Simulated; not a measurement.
Computed results, one entry a study.

```xyz
10
Lattice="4.580 0.000 0.000 1.145 1.983 0.000 0.000 0.000 24.177" Properties=species:S:1:pos:R:3 subject="Simulated STM of Ni monolayer on Be(0001), started ferromagnetic" method="plane-wave DFT, PBE, built-in PAW; Tersoff-Hamann images (and 1 further level or step)" program="unnamed code" settings_of_one_run="cutoff 420 eV, 18×30×1 k-mesh, Fermi-Dirac occupations, smearing width 0.05 eV, collinear spin, surface Ni monolayer on Be(0001), started ferromagnetic, biases (-0.05, -0.4, -1.2, 0.05, 0.4, 1.2) V, heights (3.5) Å, starting moments 0 0 0 0 0 0 0 0 3 3 μB" cost="4 runs, 4.4 min in all on 4 threads of Intel Xeon Platinum 8375C at 2.90GHz (Ice Lake), shared host (the runs of this entry)" notes="The program’s warnings: given moment on shells, seeded moment not kept and symmetry narrowed by mesh. Windows of 0.1 eV or less hold few states of the mesh, so their images are sensitive to sampling. The in-plane cell was held at the value typed in, not relaxed." work_function="4.98 eV" filled_states_sample_bias_minus_0p05_v_setpoint_the_mean_density_at_3p5_a="corrugation 0.010 Å, highest over Ni" filled_states_sample_bias_minus_0p4_v_setpoint_the_mean_density_at_3p5_a="corrugation 0.017 Å, highest over Ni" filled_states_sample_bias_minus_1p2_v_setpoint_the_mean_density_at_3p5_a="corrugation 0.019 Å, highest over Ni" empty_states_sample_bias_plus_0p05_v_setpoint_the_mean_density_at_3p5_a="corrugation 0.0083 Å, too flat to name a site" empty_states_sample_bias_plus_0p4_v_setpoint_the_mean_density_at_3p5_a="corrugation 0.0072 Å, too flat to name a site" empty_states_sample_bias_plus_1p2_v_setpoint_the_mean_density_at_3p5_a="corrugation 0.0044 Å, too flat to name a site"
Be    0.000    0.000    8.500
Be    2.290    0.000    8.500
Be    2.290    1.322   10.294
Be    4.580    1.322   10.294
Be    0.000    0.000   12.095
Be    2.290    0.000   12.095
Be    2.290    1.322   13.903
Be    4.580    1.322   13.903
Ni    0.000    0.000   15.704
Ni    2.290    0.000   15.704
```

[Logs are printed without paths, hosts, clocks, repeated set-up lines and the standing remarks that a program may print on its own settings, such as how far it seeks lower states.]

[Hosts, paths, dates, database ids (printed as entryN), source tags and the programs' standing remarks are cut or masked in the printed files.]
